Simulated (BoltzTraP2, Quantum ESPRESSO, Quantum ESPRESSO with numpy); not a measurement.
# SnO2 (invented, CdI2 type): Seebeck coefficient, 600 K against p-type doping, fitted and tested on a withheld row

System: SnO2 (invented, CdI2 type), 1 Sn and 2 O in the cell, space group P-3m1. Cell as run: a = 3.181, b = 3.181, c = 4.452 Å, angles 90.0, 90.0, 120.0°, 3 atoms. From the study “Band extrema and thermoelectric coefficients of SnO2 (invented, CdI2 type)”.

Method: DFT LDA, scalar-relativistic, plane waves, PseudoDojo norm-conserving pseudopotentials (Quantum ESPRESSO 7.5). Settings shared by all rows: cutoff 84 Ry. Semilocal functionals usually give gaps that are too small, and light masses that are too light along with them. Spin–orbit coupling is left out, which can shift and split bands of the heavier elements. The structure was built on a prototype and is not known to exist; its stability against other structures was not tested.

Boltzmann transport in rigid bands with a constant relaxation time, without phonon drag. Mean of the diagonal.

Computed values, one withheld:

```
p-type doping (cm⁻³)  Seebeck coefficient, 600 K (μV/K)
            1.000e17                                  ?
            1.000e18                              898.7
            3.000e18                              804.0
            1.000e19                              700.3
            3.000e19                              605.7
            1.000e20                              502.3
            3.000e20                              408.5
            1.000e21                              307.5
```

**Question.** Fit the rows given and predict the Seebeck coefficient, 600 K at p-type doping = 1.000e17 cm⁻³.

**Law.** For a non-degenerate semiconductor the Seebeck coefficient moves by (k/e) ln 10 = 198 μV/K for each decade of carriers, a straight line in log10 n. Only rows with |S| over 200 μV/K (a picked bound, near the onset of degeneracy) and past any maximum of |S| are used. In symbols, S = c0 + c1 log10 n, with Seebeck coefficient, 600 K in μV/K.

**Fit.** Least squares on 7 rows: the means are 19.4901 for log10 n and 603.857 for the value; the sums about the means are Sxx = 7.00091 and Sxy = -1381.45. So c1 = Sxy/Sxx = -197.325 and c0 = 603.857 − c1 × 19.4901 = 4449.75.

```
p-type doping (cm⁻³)  log10 n  computed     fit  computed − fit
            1.000e18       18     898.7  897.90            0.80
            3.000e18   18.477     804.0  803.78            0.22
            1.000e19       19     700.3  700.58           -0.28
            3.000e19   19.477     605.7  606.45           -0.75
            1.000e20       20     502.3  503.25           -0.95
            3.000e20   20.477     408.5  409.13           -0.63
            1.000e21       21     307.5  305.93            1.57
```

The slope is -197 μV/K a decade, 99 % of the non-degenerate 198.

**Prediction.** At p-type doping = 1.000e17 cm⁻³, log10 n = 17, so the law predicts 1095.23 μV/K. The computed value is 1097.1 μV/K, 1.87 above the prediction (0.2 % of it). The row lies beyond the fitted rows, so this is an extrapolation. The miss is 2.2 times the rms residual of the fit, 0.85.

Wall times in the study that this comes from, which may hold more runs than are used here (Quantum ESPRESSO's pw.x, LDA, SnO2, 3 atoms, cutoff 84 Ry), all on 4 MPI ranks of Arm Neoverse V1, shared host:

| run | k-mesh | dense mesh | runs | wall time |
| --- | --- | --- | --- | --- |
| SCF | 6×6×4 | – | 1 | 6.7 s |
| cell relaxation | 9×9×4 | – | 1 | 3.6 min |
| SCF | 9×9×4 | – | 1 | 11 s |
| states at fixed density | 18×18×10 | 18×18×10 | 1 | 49 s |
| bands at fixed density | – | – | 4 | 3.6 to 23 s each |

Each time is that of one step. Some steps read the files of earlier runs, which need not all be listed here.

[Launcher and loader lines and one remark on files are left out of these logs.]

[Logs are printed without paths, hosts, clocks, repeated set-up lines and the standing remarks that a program may print on its own settings, such as how far it seeks lower states.]

[Hosts, paths, dates, database ids (printed as entryN), source tags and the programs' standing remarks are cut or masked in the printed files.]
